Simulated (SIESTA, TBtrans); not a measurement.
## Transport through 1 layer of Al in Au(100), on the host's in-plane sites, first of a series

Aim: the trend of the conductance over a series that starts from 1 layer of Al in Au(100), on the host's in-plane sites. The current runs along the third cell vector; the first and last atoms are layers of the leads.

Program: SIESTA 5.4.2 and TBtrans 5.4.2. Level of theory: PBE, numerical atomic orbitals (SZP), PseudoDojo norm-conserving files converted to PSML; Green functions with half-infinite leads, in the first sound run; inputs show where later runs differ. Results are calculated unless marked as measured.

This is a report of a sequence of runs, with most program output left out.

## Step 1: The structure

The cell holds 14 atoms: 13 Au and 1 Al. Its edges and angles: a = 2.949 Å, b = 2.949 Å, c = 29.001 Å, α = 90.0°, β = 90.0°, γ = 90.0°. Regions: left electrode layer, 4 atoms (4 Au); scattering region, 6 atoms (5 Au and 1 Al); right electrode layer, 4 atoms (4 Au). The structure's axis is c.

As a file:

```xyz
14
Lattice="2.9486 0.0000 0.0000 0.0000 2.9486 0.0000 0.0000 0.0000 29.0010" Properties=species:S:1:pos:R:3 pbc="T T T"
Au    0.0000    0.0000    1.0425
Au    1.4743    1.4743    3.1275
Au    0.0000    0.0000    5.2125
Au    1.4743    1.4743    7.2975
Au    0.0000    0.0000    9.3825
Au    1.4743    1.4743   11.4675
Al    0.0000    0.0000   13.4580
Au    1.4743    1.4743   15.4485
Au    0.0000    0.0000   17.5335
Au    1.4743    1.4743   19.6185
Au    0.0000    0.0000   21.7035
Au    1.4743    1.4743   23.7885
Au    0.0000    0.0000   25.8735
Au    1.4743    1.4743   27.9585
```

## Step 2: One principal layer of the lead

The half-infinite leads enter through self-energies, which come from the Hamiltonian of one bulk principal layer. This run also gives the lead's Fermi level, to which the junction is matched.

The input, ELEC.fdf:

```
SystemLabel ELEC
NumberOfAtoms 4
NumberOfSpecies 2
%block ChemicalSpeciesLabel
  1 79 Au
  2 13 Al
%endblock ChemicalSpeciesLabel
LatticeConstant 1.0 Ang
%block LatticeVectors
  2.948635 0.000000 0.000000
  0.000000 2.948635 0.000000
  0.000000 0.000000 8.340000
%endblock LatticeVectors
AtomicCoordinatesFormat Ang
%block AtomicCoordinatesAndAtomicSpecies
  0.000000 0.000000 1.042500 1
  1.474318 1.474318 3.127500 1
  0.000000 0.000000 5.212500 1
  1.474318 1.474318 7.297500 1
%endblock AtomicCoordinatesAndAtomicSpecies
XC.Functional GGA
XC.Authors PBE
PAO.BasisSize SZP
PAO.EnergyShift 0.01 Ry
PAO.SplitNorm 0.15
Mesh.Cutoff 300 Ry
ElectronicTemperature 300 K
Spin non-polarized
MaxSCFIterations 200
SCF.MustConverge true
SCF.DM.Tolerance 0.0001
SCF.H.Tolerance 0.001 eV
SCF.Mixer.Method Pulay
SCF.Mixer.Weight 0.05
SCF.Mixer.History 10
WriteMullikenPop 1
%block kgrid.MonkhorstPack
  10 0 0 0.0
  0 10 0 0.0
  0 0 12 0.0
%endblock kgrid.MonkhorstPack
Diag.ParallelOverK true
TS.HS.Save true
```

Launch:

```console
OMP_NUM_THREADS=1 mpirun -n 4 siesta ELEC.fdf > s0.lead.out
```

It took 5.5 s on 4 MPI ranks of Arm Neoverse V1, shared host; peak memory 0.69 GiB.

Numbers from this step:

```yaml
free_energy: -16124.0090 eV
fermi_energy: -1.510 eV
orbitals: 52
largest_coupling_past_the_next_principal_layer: 0 eV
```

SIESTA lists orbital radii in bohr. The longest on the lead's atoms, 6.13 bohr, is 3.24 Å, so two such orbitals overlap up to 6.49 Å; the nearest atoms of layers two apart are 10.63 Å apart. The projectors of the pseudopotentials let the Hamiltonian reach a little farther than the overlap.

The open system couples each principal layer to its neighbours alone. The stored Hamiltonian has no element past the next layer.

## Step 3: The junction at zero bias, 14 atoms, case layers 1

This step: PBE, numerical atomic orbitals (SZP), PseudoDojo norm-conserving files converted to PSML; periodic run of the junction (SIESTA 5.4.2).

The junction runs as a periodic cell, and its Hamiltonian is saved for the transmission.

The input, DEV.fdf:

```
SystemLabel DEV
NumberOfAtoms 14
NumberOfSpecies 2
%block ChemicalSpeciesLabel
  1 79 Au
  2 13 Al
%endblock ChemicalSpeciesLabel
LatticeConstant 1.0 Ang
%block LatticeVectors
  2.948635 0.000000 0.000000
  0.000000 2.948635 0.000000
  0.000000 0.000000 29.001016
%endblock LatticeVectors
AtomicCoordinatesFormat Ang
%block AtomicCoordinatesAndAtomicSpecies
  0.000000 0.000000 1.042500 1
  1.474318 1.474318 3.127500 1
  0.000000 0.000000 5.212500 1
  1.474318 1.474318 7.297500 1
  0.000000 0.000000 9.382500 1
  1.474318 1.474318 11.467500 1
  0.000000 0.000000 13.458008 2
  1.474318 1.474318 15.448516 1
  0.000000 0.000000 17.533516 1
  1.474318 1.474318 19.618516 1
  0.000000 0.000000 21.703516 1
  1.474318 1.474318 23.788516 1
  0.000000 0.000000 25.873516 1
  1.474318 1.474318 27.958516 1
%endblock AtomicCoordinatesAndAtomicSpecies
XC.Functional GGA
XC.Authors PBE
PAO.BasisSize SZP
PAO.EnergyShift 0.01 Ry
PAO.SplitNorm 0.15
Mesh.Cutoff 300 Ry
ElectronicTemperature 300 K
Spin non-polarized
MaxSCFIterations 200
SCF.MustConverge true
SCF.DM.Tolerance 0.0001
SCF.H.Tolerance 0.001 eV
SCF.Mixer.Method Pulay
SCF.Mixer.Weight 0.05
SCF.Mixer.History 10
WriteMullikenPop 1
%block kgrid.MonkhorstPack
  10 0 0 0.0
  0 10 0 0.0
  0 0 2 0.0
%endblock kgrid.MonkhorstPack
%block TS.Elecs
  Left
  Right
%endblock TS.Elecs
%block TS.Elec.Left
  HS ELEC.TSHS
  chemical-potential Left
  semi-inf-direction -A3
  electrode-position 1
  bulk true
  Eta 0.0001 eV
  Out-of-core true
  tbt.Out-of-core false
%endblock TS.Elec.Left
%block TS.Elec.Right
  HS ELEC.TSHS
  chemical-potential Right
  semi-inf-direction +A3
  electrode-position end -1
  bulk true
  Eta 0.0001 eV
  Out-of-core true
  tbt.Out-of-core false
%endblock TS.Elec.Right
%block TS.ChemPots
  Left
  Right
%endblock TS.ChemPots
%block TS.ChemPot.Left
  mu V/2
  contour.eq
    begin
      C-Left
      T-Left
    end
%endblock TS.ChemPot.Left
%block TS.Contour.C-Left
  part circle
  from -130.0 eV + V/2 to -10 kT + V/2
  points 40
  method g-legendre
%endblock TS.Contour.C-Left
%block TS.Contour.T-Left
  part tail
  from prev to inf
  points 10
  method g-fermi
%endblock TS.Contour.T-Left
%block TS.ChemPot.Right
  mu -V/2
  contour.eq
    begin
      C-Right
      T-Right
    end
%endblock TS.ChemPot.Right
%block TS.Contour.C-Right
  part circle
  from -130.0 eV - V/2 to -10 kT - V/2
  points 40
  method g-legendre
%endblock TS.Contour.C-Right
%block TS.Contour.T-Right
  part tail
  from prev to inf
  points 10
  method g-fermi
%endblock TS.Contour.T-Right
TS.Elecs.Neglect.Principal true
TS.Contours.Eq.Pole 2.5 eV
%block TS.Contours.nEq
  neq
%endblock TS.Contours.nEq
%block TS.Contour.nEq.neq
  part line
  from -|V|/2 - 5 kT to |V|/2 + 5 kT
  delta 0.02 eV
  method mid-rule
%endblock TS.Contour.nEq.neq
Diag.ParallelOverK true
SaveElectrostaticPotential true
DM.UseSaveDM true
SolutionMethod diagon
TS.HS.Save true
```

Launch:

```console
OMP_NUM_THREADS=1 mpirun -n 4 siesta DEV.fdf > s0.scf0.out
```

Wall time 32 s (4 MPI ranks); peak memory 0.85 GiB.

This step gave:

* free energy: -52466.9180 eV
* Fermi energy: -1.643 eV
* orbitals: 178
* lead step: 0.01690 eV

This run is periodic; the leads' self-energies come in only at the next step. Counted from each run's Fermi level, the end layer's on-site energies lie 0.017 eV from those of the bulk electrode, a small step on average.

## Step 4: T(E) at 0 V, 14 atoms, case layers 1

This step: PBE, numerical atomic orbitals (SZP), PseudoDojo norm-conserving files converted to PSML; Hamiltonian of the periodic cell between leads' self-energies (TBtrans 5.4.2).

T(E) comes from the Green function of the saved Hamiltonian with both leads attached, energy by energy.

The input, TBT.fdf:

```
TS.Voltage 0 eV
TBT.HS DEV.TSHS
%block TBT.k
  18 0 0 0.0
  0 18 0 0.0
  0 0 1 0.0
%endblock TBT.k
%block TBT.Contour.line
  from -1.02 eV to 1.02 eV
  delta 0.04 eV
  method mid-rule
%endblock TBT.Contour.line
TBT.T.Bulk true
TBT.DOS.Gf true
TBT.T.Eig 0
TBT.Elecs.Eta 0.0001 eV
%include DEV.fdf
```

Launch:

```console
OMP_NUM_THREADS=1 mpirun -n 4 tbtrans TBT.fdf > s0.tbt0.out
```

Run time: 37 s. Hardware: 4 MPI ranks; peak memory 0.21 GiB.

This step gave:

```yaml
transmission_at_the_fermi_level: 0.7459
open_channels_of_the_lead: 0.9287
conductance: 0.7421 G₀
conductance_per_area: 6.61e14 S/m²
```

One spin. The transmission by energy, zero at the Fermi level:

| energy (eV) | transmission |
| --- | --- |
| -1.000 | 0.662 |
| -0.920 | 0.639 |
| -0.800 | 0.661 |
| -0.720 | 0.662 |
| -0.680 | 0.680 |
| -0.600 | 0.662 |
| -0.520 | 0.678 |
| -0.440 | 0.684 |
| -0.320 | 0.689 |
| -0.240 | 0.725 |
| -0.160 | 0.736 |
| -0.040 | 0.739 |
| 0.000 | 0.746 |
| 0.040 | 0.740 |
| 0.080 | 0.752 |
| 0.160 | 0.743 |
| 0.240 | 0.710 |
| 0.320 | 0.728 |
| 0.440 | 0.752 |
| 0.520 | 0.759 |
| 0.600 | 0.785 |
| 0.680 | 0.815 |
| 0.720 | 0.812 |
| 0.800 | 0.798 |
| 0.920 | 0.822 |
| 1.000 | 0.818 |

At the mean Fermi level; k in fractions of b1, b2. Transmission by k, the first 40 of 164 rows:

| k1 | k2 | weight | t |
| --- | --- | --- | --- |
| -0.4444 | 0 | 0.006173 | 0.5747 |
| -0.3889 | 0 | 0.006173 | 0.6158 |
| -0.3333 | 0 | 0.006173 | 0.7745 |
| -0.2778 | 0 | 0.006173 | 0.8811 |
| -0.2222 | 0 | 0.006173 | 0.8293 |
| -0.1667 | 0 | 0.006173 | 0.8048 |
| -0.1111 | 0 | 0.006173 | 0.7851 |
| -0.05556 | 0 | 0.006173 | 0.7617 |
| 0 | 0 | 0.003086 | 0.745 |
| 0.5 | 0 | 0.003086 | 1.63e-11 |
| -0.4444 | 0.05556 | 0.006173 | 0.64 |
| -0.3889 | 0.05556 | 0.006173 | 0.6354 |
| -0.3333 | 0.05556 | 0.006173 | 0.9222 |
| -0.2778 | 0.05556 | 0.006173 | 0.881 |
| -0.2222 | 0.05556 | 0.006173 | 0.8367 |
| -0.1667 | 0.05556 | 0.006173 | 0.8151 |
| -0.1111 | 0.05556 | 0.006173 | 0.7963 |
| -0.05556 | 0.05556 | 0.006173 | 0.7748 |
| 0 | 0.05556 | 0.006173 | 0.7617 |
| 0.05556 | 0.05556 | 0.006173 | 0.7748 |
| 0.1111 | 0.05556 | 0.006173 | 0.7963 |
| 0.1667 | 0.05556 | 0.006173 | 0.8151 |
| 0.2222 | 0.05556 | 0.006173 | 0.8367 |
| 0.2778 | 0.05556 | 0.006173 | 0.881 |
| 0.3333 | 0.05556 | 0.006173 | 0.9222 |
| 0.3889 | 0.05556 | 0.006173 | 0.6354 |
| 0.4444 | 0.05556 | 0.006173 | 0.64 |
| 0.5 | 0.05556 | 0.006173 | 1.36e-10 |
| -0.4444 | 0.1111 | 0.006173 | 0.7748 |
| -0.3889 | 0.1111 | 0.006173 | 0.6769 |
| -0.3333 | 0.1111 | 0.006173 | 0.9956 |
| -0.2778 | 0.1111 | 0.006173 | 0.8824 |
| -0.2222 | 0.1111 | 0.006173 | 0.8537 |
| -0.1667 | 0.1111 | 0.006173 | 0.8367 |
| -0.1111 | 0.1111 | 0.006173 | 0.8178 |
| -0.05556 | 0.1111 | 0.006173 | 0.7963 |
| 0 | 0.1111 | 0.006173 | 0.7851 |
| 0.05556 | 0.1111 | 0.006173 | 0.7963 |
| 0.1111 | 0.1111 | 0.006173 | 0.8178 |
| 0.1667 | 0.1111 | 0.006173 | 0.8367 |

Mulliken DOS an atom, one spin over height of the atomic layer and energy from the Fermi level.

Ten even steps from '0' (0.08 states/eV) to '9' (0.49 states/eV), each cell a mean:
```
000000
102011
001011
000011
129211
128211
001010
002000
014100
001000
129211
001001
001000
012100
013100
001000
001000
012100
001000
000000
000000
012100
```
Columns: height of the atomic layer (Å) from 9.38 to 19.6; rows upwards: energy from the Fermi level (eV) from -1 to 1.

One spin. Open channels of the lead against energy, zero at the Fermi level:

energy (eV), open channels of the lead and a bar from the least value:
```
   -1.000       0.81 
   -0.920       0.81 
   -0.800       0.83 ###
   -0.720       0.83 ###
   -0.600       0.87 ########
   -0.520       0.87 ########
   -0.440       0.87 ########
   -0.320       0.85 #######
   -0.240       0.90 #############
   -0.160       0.90 #############
   -0.040       0.93 #################
    0.000       0.93 #################
    0.040       0.95 ####################
    0.160       0.95 ####################
    0.240       0.95 ####################
    0.320       0.98 #######################
    0.440       0.97 ######################
    0.520       0.97 ######################
    0.600       0.99 #########################
    0.720       1.03 ##############################
    0.800       1.00 ###########################
    0.920       1.00 ###########################
    1.000       1.00 ###########################
```

One spin; device region. The density of states, device by energy, zero at the Fermi level; read off at these points:

| energy (eV) | density of states, device (states/eV) |
| --- | --- |
| -1.000 | 0.778 |
| -0.920 | 0.644 |
| -0.800 | 0.605 |
| -0.720 | 0.614 |
| -0.600 | 0.755 |
| -0.520 | 0.638 |
| -0.440 | 0.643 |
| -0.320 | 0.663 |
| -0.280 | 1.20 |
| -0.240 | 0.684 |
| -0.160 | 0.645 |
| -0.040 | 0.738 |
| 0.000 | 0.658 |
| 0.040 | 2.06 |
| 0.160 | 0.706 |
| 0.240 | 1.04 |
| 0.320 | 0.751 |
| 0.440 | 0.713 |
| 0.520 | 0.883 |
| 0.560 | 2.91 |
| 0.600 | 0.791 |
| 0.720 | 0.635 |
| 0.800 | 0.676 |
| 0.840 | 1.08 |
| 0.920 | 0.593 |
| 1.000 | 0.551 |

The conductance is 0.742 G0. By hand: With G0 = 2e²/h = 77.48 µS, G = 0.742 × 77.48 µS = 57.5 µS, a resistance of 17.4 kΩ a cell. Per area that is a resistance of 0.00151 Ω µm², or 0.314 fΩ m² once the contact resistance of the lead's 0.9366 channels (thermal mean) is taken off.

## Step 5: Self-consistent junction, 0 V, 14 atoms, case layers 2

This step: PBE, numerical atomic orbitals (SZP), PseudoDojo norm-conserving files converted to PSML; periodic run of the junction (SIESTA 5.4.2).

System of this step: 2 layers of Al in Au(100), on the host's in-plane sites. The cell holds 14 atoms: 12 Au and 2 Al. Its edges and angles: a = 2.949 Å, b = 2.949 Å, c = 28.812 Å, α = 90.0°, β = 90.0°, γ = 90.0°. Regions: left electrode layer, 4 atoms (4 Au); scattering region, 6 atoms (4 Au and 2 Al); right electrode layer, 4 atoms (4 Au). The structure's axis is c.

Changed here: layers 2.

Changes to DEV.fdf since step 3:

```diff
@@ -11,3 +11,3 @@
   0.000000 2.948635 0.000000
-  0.000000 0.000000 29.001016
+  0.000000 0.000000 28.812032
 %endblock LatticeVectors
@@ -22,9 +22,9 @@
   0.000000 0.000000 13.458008 2
-  1.474318 1.474318 15.448516 1
-  0.000000 0.000000 17.533516 1
-  1.474318 1.474318 19.618516 1
-  0.000000 0.000000 21.703516 1
-  1.474318 1.474318 23.788516 1
-  0.000000 0.000000 25.873516 1
-  1.474318 1.474318 27.958516 1
+  1.474318 1.474318 15.354024 2
+  0.000000 0.000000 17.344532 1
+  1.474318 1.474318 19.429532 1
+  0.000000 0.000000 21.514532 1
+  1.474318 1.474318 23.599532 1
+  0.000000 0.000000 25.684532 1
+  1.474318 1.474318 27.769532 1
 %endblock AtomicCoordinatesAndAtomicSpecies
```

Launch:

```console
OMP_NUM_THREADS=1 mpirun -n 4 siesta DEV.fdf > s1.scf0.out
```

Elapsed: 36 s, on 4 MPI ranks; peak memory 0.87 GiB.

Counted from each run's Fermi level, the end layer's on-site energies lie 0.0061 eV from those of the bulk electrode, a small step on average. The largest force on an atom between the electrode layers is 1.4 eV/Å, so this geometry lies well off its minimum at this level.

## Step 6: T(E) at 0 V, 14 atoms, case layers 2

This step: PBE, numerical atomic orbitals (SZP), PseudoDojo norm-conserving files converted to PSML; Hamiltonian of the periodic cell between leads' self-energies (TBtrans 5.4.2).

TBT.fdf is that of step 4.

Launch:

```console
OMP_NUM_THREADS=1 mpirun -n 4 tbtrans TBT.fdf > s1.tbt0.out
```

Wall time 37 s (4 MPI ranks); peak memory 0.21 GiB.

One spin. Transmission against energy, zero at the Fermi level:

```
energy (eV)  transmission
     -1.000         0.599
     -0.920         0.582
     -0.880         0.606
     -0.800         0.587
     -0.720         0.577
     -0.600         0.619
     -0.520         0.639
     -0.440         0.627
     -0.320         0.642
     -0.280         0.648
     -0.240         0.633
     -0.160         0.638
     -0.040         0.641
      0.000         0.640
      0.040         0.643
      0.160         0.678
      0.240         0.672
      0.280         0.713
      0.320         0.707
      0.440         0.706
      0.520         0.665
      0.600         0.700
      0.720         0.720
      0.800         0.698
      0.920         0.682
      1.000         0.696
```

The conductance is 0.642 G0, 13 % under that of the case layers 1. Per area that is a resistance of 0.00175 Ω µm², or 0.549 fΩ m² once the contact resistance of the lead's 0.9366 channels (thermal mean) is taken off.

## Step 7: Self-consistent junction, 0 V, 16 atoms, case layers 3

This step: PBE, numerical atomic orbitals (SZP), PseudoDojo norm-conserving files converted to PSML; periodic run of the junction (SIESTA 5.4.2).

System of this step: 3 layers of Al in Au(100), on the host's in-plane sites. The cell holds 16 atoms: 13 Au and 3 Al. Cell: a = 2.949 Å, b = 2.949 Å, c = 32.793 Å, α = 90.0°, β = 90.0°, γ = 90.0°. Regions: left electrode layer, 4 atoms (4 Au); scattering region, 8 atoms (5 Au and 3 Al); right electrode layer, 4 atoms (4 Au). The structure's axis is c.

Changed here: layers 3.

Changes to DEV.fdf since step 5:

```diff
@@ -1,3 +1,3 @@
 SystemLabel DEV
-NumberOfAtoms 14
+NumberOfAtoms 16
 NumberOfSpecies 2
@@ -11,3 +11,3 @@
   0.000000 2.948635 0.000000
-  0.000000 0.000000 28.812032
+  0.000000 0.000000 32.793048
 %endblock LatticeVectors
@@ -23,8 +23,10 @@
   1.474318 1.474318 15.354024 2
-  0.000000 0.000000 17.344532 1
-  1.474318 1.474318 19.429532 1
-  0.000000 0.000000 21.514532 1
-  1.474318 1.474318 23.599532 1
-  0.000000 0.000000 25.684532 1
-  1.474318 1.474318 27.769532 1
+  0.000000 0.000000 17.250040 2
+  1.474318 1.474318 19.240548 1
+  0.000000 0.000000 21.325548 1
+  1.474318 1.474318 23.410548 1
+  0.000000 0.000000 25.495548 1
+  1.474318 1.474318 27.580548 1
+  0.000000 0.000000 29.665548 1
+  1.474318 1.474318 31.750548 1
 %endblock AtomicCoordinatesAndAtomicSpecies
```

Launch:

```console
OMP_NUM_THREADS=1 mpirun -n 4 siesta DEV.fdf > s2.scf0.out
```

Run time: 47 s. Hardware: 4 MPI ranks; peak memory 0.92 GiB.

Counted from each run's Fermi level, the end layer's on-site energies lie 0.0029 eV from those of the bulk electrode, a small step on average. The largest force on an atom between the electrode layers is 1.7 eV/Å, so this geometry lies well off its minimum at this level.

## Step 8: T(E) at 0 V, 16 atoms, case layers 3

This step: PBE, numerical atomic orbitals (SZP), PseudoDojo norm-conserving files converted to PSML; Hamiltonian of the periodic cell between leads' self-energies (TBtrans 5.4.2).

TBT.fdf is that of step 6.

Launch:

```console
OMP_NUM_THREADS=1 mpirun -n 4 tbtrans TBT.fdf > s2.tbt0.out
```

Wall time 38 s (4 MPI ranks); peak memory 0.23 GiB.

One spin. Table of transmission by energy, zero at the Fermi level:

energy (eV), transmission and a bar from the least value:
```
   -1.000      0.561 ##
   -0.920      0.565 ###
   -0.840      0.583 ########
   -0.800      0.579 #######
   -0.720      0.574 ######
   -0.600      0.612 ################
   -0.520      0.613 ################
   -0.440      0.630 ####################
   -0.320      0.563 ###
   -0.240      0.551 
   -0.160      0.610 ###############
   -0.040      0.630 #####################
    0.000      0.630 ####################
    0.040      0.639 #######################
    0.160      0.655 ###########################
    0.200      0.657 ############################
    0.240      0.651 ##########################
    0.320      0.633 #####################
    0.440      0.633 #####################
    0.520      0.639 #######################
    0.600      0.652 ##########################
    0.720      0.667 ##############################
    0.800      0.644 ########################
    0.920      0.630 ####################
    1.000      0.636 ######################
```

The conductance is 0.632 G0, 15 % under that of the case layers 1. Per area that is a resistance of 0.00177 Ω µm², or 0.576 fΩ m² once the contact resistance of the lead's 0.9366 channels (thermal mean) is taken off.

## Step 9: The junction at zero bias, 16 atoms, case layers 4

This step: PBE, numerical atomic orbitals (SZP), PseudoDojo norm-conserving files converted to PSML; periodic run of the junction (SIESTA 5.4.2).

System of this step: 4 layers of Al in Au(100), on the host's in-plane sites. The cell holds 16 atoms: 12 Au and 4 Al. Cell: a = 2.949 Å, b = 2.949 Å, c = 32.604 Å, α = 90.0°, β = 90.0°, γ = 90.0°. Regions: left electrode layer, 4 atoms (4 Au); scattering region, 8 atoms (4 Au and 4 Al); right electrode layer, 4 atoms (4 Au). The structure's axis is c.

Changed here: layers 4.

Changes to DEV.fdf since step 7:

```diff
@@ -11,3 +11,3 @@
   0.000000 2.948635 0.000000
-  0.000000 0.000000 32.793048
+  0.000000 0.000000 32.604064
 %endblock LatticeVectors
@@ -24,9 +24,9 @@
   0.000000 0.000000 17.250040 2
-  1.474318 1.474318 19.240548 1
-  0.000000 0.000000 21.325548 1
-  1.474318 1.474318 23.410548 1
-  0.000000 0.000000 25.495548 1
-  1.474318 1.474318 27.580548 1
-  0.000000 0.000000 29.665548 1
-  1.474318 1.474318 31.750548 1
+  1.474318 1.474318 19.146056 2
+  0.000000 0.000000 21.136564 1
+  1.474318 1.474318 23.221564 1
+  0.000000 0.000000 25.306564 1
+  1.474318 1.474318 27.391564 1
+  0.000000 0.000000 29.476564 1
+  1.474318 1.474318 31.561564 1
 %endblock AtomicCoordinatesAndAtomicSpecies
```

Launch:

```console
OMP_NUM_THREADS=1 mpirun -n 4 siesta DEV.fdf > s3.scf0.out
```

Wall time 50 s (4 MPI ranks); peak memory 0.94 GiB.

Counted from each run's Fermi level, the end layer's on-site energies lie 0.014 eV from those of the bulk electrode, a small step on average. The largest force on an atom between the electrode layers is 1.4 eV/Å, so this geometry lies well off its minimum at this level.

(Part 1 of 2 ends here.)

[Logs are printed without paths, hosts, clocks, repeated set-up lines and the standing remarks that a program may print on its own settings, such as how far it seeks lower states.]

[Hosts, paths, dates, database ids (printed as entryN), source tags and the programs' standing remarks are cut or masked in the printed files.]
